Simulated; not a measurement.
# Predicting a coupling of 1 ML Fe on Pt(111), fcc site, 1 substrate layers from a short series in in-plane strain

How does one exchange coupling of 1 ML Fe on Pt(111), fcc site, 1 substrate layers follow strain? One row of the series is withheld as a test of the fit.

Program: an electronic-structure code. Level of theory: PBEsol; plane-wave spin-polarised DFT, collinear, PAW, exchange couplings from one run's states; PAW set soft_1. Results are calculated unless marked as measured.

**1. The structure**

The cell holds 2 atoms: 1 Pt and 1 Fe. Its edges and angles: a = 2.773 Å, b = 2.773 Å, c = 16.107 Å, α = 90.0°, β = 90.0°, γ = 120.0°. pseudomorphic film on a typed substrate lattice, hard-sphere layer spacings, unrelaxed, 14 A of vacuum. Vacuum lies along c.

**2. The reference run**

Input file input.yaml:

```yaml
crystal:
  lattice:
    - [2.773131, 0.0, 0.0]
    - [-1.386566, 2.401602, 0.0]
    - [0.0, 0.0, 16.107342]
  atoms:
    - { symbol: Pt, position: [0.0, 0.0, 0.434584] }
    - { symbol: Fe, position: [0.666667, 0.333333, 0.565416], spin: 3.1 }
magnetization:
  spin_polarized: true
kpoints:
  mp_grid: { grid: [18, 18, 1] }
  band_path:
    path:
      - [0.0, 0.0, 0.0]
      - [0.4999999692, -7.91e-08, 0.0]
      - [0.3333333128, 0.3333332748, 0.0]
      - [0.0, 0.0, 0.0]
    npoints: 11
hamiltonian:
  xc: pbesol
  pseudopotentials: { kind: paw, paw: { folder: soft_1 }, xc_functional: pbe }
scf:
  occupations: { method: fermi_dirac, width: 0.05 }
  lower_state_search: "off"
output:
  write_bands: true
  eigenstates:
    nscf_kmesh: { grid: [26, 26, 1] }
    top_band: c34
    exchange_couplings: { magnetic: [{ species: Fe }] }
checkpoint:
  read: ground.run
```

Launch:

```bash
dft run input.yaml --threads 4 --pin off --max-ram 8192MiB --backend cpu --events-out ev --progress --plain --runs-dir out
```

Numbers of over 12 decimals in the logs are rounded to 6 here.

Output:

```text
[...]
k-point 0 ↑: bands = [... 13 lower, -1.0283, -1.0283, -0.3364, -0.3364, -0.3117, 0.8874, 0.8874, 2.1362, ... 2 higher]
  k-point 1 ↑: bands = [... 13 lower, -1.0991, -1.0019, -0.5109, -0.3385, -0.1031, 0.6607, 0.8797, 2.4744, ... 2 higher]
  k-point 2 ↑: bands = [... 13 lower, -1.2765, -0.9272, -0.6608, -0.3316, -0.0389, 0.5051, 0.8577, 3.1447, ... 2 higher]
  k-point 36 ↓: bands = [... 13 lower, 1.3722, 1.4565, 2.2603, 2.2842, 2.9177, 6.4349, 7.4944, 8.1012, ... 2 higher]
[key lines of the parts left out:]
SCF converged after 3 iterations
Magnetization: 3.4887 μB (18.7444 up, 15.2556 down)
Free energy (F): -16832.608349 eV
Fermi energy:    1.646357 eV
```

Elapsed: 3.1 min, on 4 threads of Arm Neoverse V1, shared host; peak memory 1.7 GiB; 12 min of CPU time.

The state is ferromagnetic, the couplings are taken by the formula for constrained moments, and E = −Σ J_ij e_i·e_j over ordered pairs of unit vectors. The series follows the Fe–Fe pairs at 2.77 Å that are the strongest in this run. The other runs scale the plane of the sheet and the atoms with it by 1 + ε, without relaxing, and converge the same order anew.

**3. The series**

| strain ε (%) | J (meV) | mean-field temperature (K) | largest moment (μB) | cheapest rotation on the mesh | gap |
| --- | --- | --- | --- | --- | --- |
| -4 | 25.34 | 720 | 2.99 | negative | none |
| -2 | 25.32 | 763 | 3.05 | not negative | none |
| -1 | 25.01 | 770 | 3.07 | not negative | none |
| 0 | 24.54 | 767 | 3.10 | not negative | none |
| +1 | 23.98 | 760 | 3.12 | negative | none |
| +2 | ? | ? | ? | ? | ? |
| +4 | 21.92 | 717 | 3.18 | negative | none |

The cheapest rotation is the lowest energy of a small turn of the moments; a negative one marks a state that is not the lowest by its couplings. Wanted: J at strain ε = +2 %.

**4. The fit**

J is a net of several terms, and no law is assured; as a first guess try a power of the distance, |J| ∝ d^(−n), a straight line of ln|J| against ln(1 + ε): ln|J| = a + b ln(1 + ε), with n = −b.

| x = ln(1 + ε) | y = ln\|J\| | x − x̄ | y − ȳ | fit |
| --- | --- | --- | --- | --- |
| -0.04082 | 3.232 | -0.0372 | 0.0410 | 3.261 |
| -0.02020 | 3.232 | -0.0166 | 0.0402 | 3.222 |
| -0.01005 | 3.219 | -0.00640 | 0.0279 | 3.203 |
| 0 | 3.200 | 0.00365 | 0.00894 | 3.185 |
| 0.009950 | 3.177 | 0.0136 | -0.0141 | 3.166 |
| 0.03922 | 3.087 | 0.0429 | -0.104 | 3.111 |

With x̄ = -0.003651 and ȳ = 3.191, least squares gives b = Σ(x − x̄)(y − ȳ)/Σ(x − x̄)² = -1.872 and a = ȳ − b x̄ = 3.185. At x = 0.01980 the line gives y = 3.147, so J = 23.3 meV.

**5. Outcome**

| Item | Value |
| --- | --- |
| J predicted by the fit | 23.3 meV |
| J of the withheld run | 23.3 meV |
| mean-field temperature of the withheld run | 749 K |
| largest moment of the withheld run | 3.14 μB |
| its cheapest rotation and gap | negative, none |

In words: The fit predicts 23.3 meV, and the withheld run gave 23.3 meV: a miss of under 1 %. The line holds the rows used within 3 % of J. The mean exponent is n = 1.9; between neighbouring rows it runs from 0.038 to 3.1. In 7 of the 7 runs the program gave no Tyablikov temperature (state not lowest and low dimensional). Where the cheapest rotation is negative the state is not the lowest by its own couplings, or nearly so, and the mean-field temperature can be that of another order; the fit is made on J alone.

**Limits.** Computed site moments are counted inside spheres whose size follows the cell. Atoms were strained with the cell and not relaxed. Temperatures are mean-field values for classical spins, which lie above the model's own transition. Against total energies, these couplings put the other orders at 148 meV («antiferro q=(0,1/2,0) +−», self-consistent 173) a magnetic atom above «ferro +» (free energies at a smearing of 0.05 eV; pairs out to 5.5 Å, the last 1 Å of which moves the sums by up to 48 meV; q in fractions of the reciprocal vectors of the smallest cell). The self-consistent state leaves out spin–orbit coupling, though moments sit on 4d or 5d atoms. The program's own search for lower states was off in the run that this rests on.

[Logs and program files are shortened in this print: banners, set-up blocks, solver, clock and traceback lines can be left out without a mark of their own.]

[Logs are printed without paths, hosts, clocks, repeated set-up lines and the standing remarks that a program may print on its own settings, such as how far it seeks lower states.]

[Hosts, paths, dates, database ids (printed as entryN), source tags and the programs' standing remarks are cut or masked in the printed files.]

[Where a cell is said to come from a database of computed structures, the database is the Materials Project.]
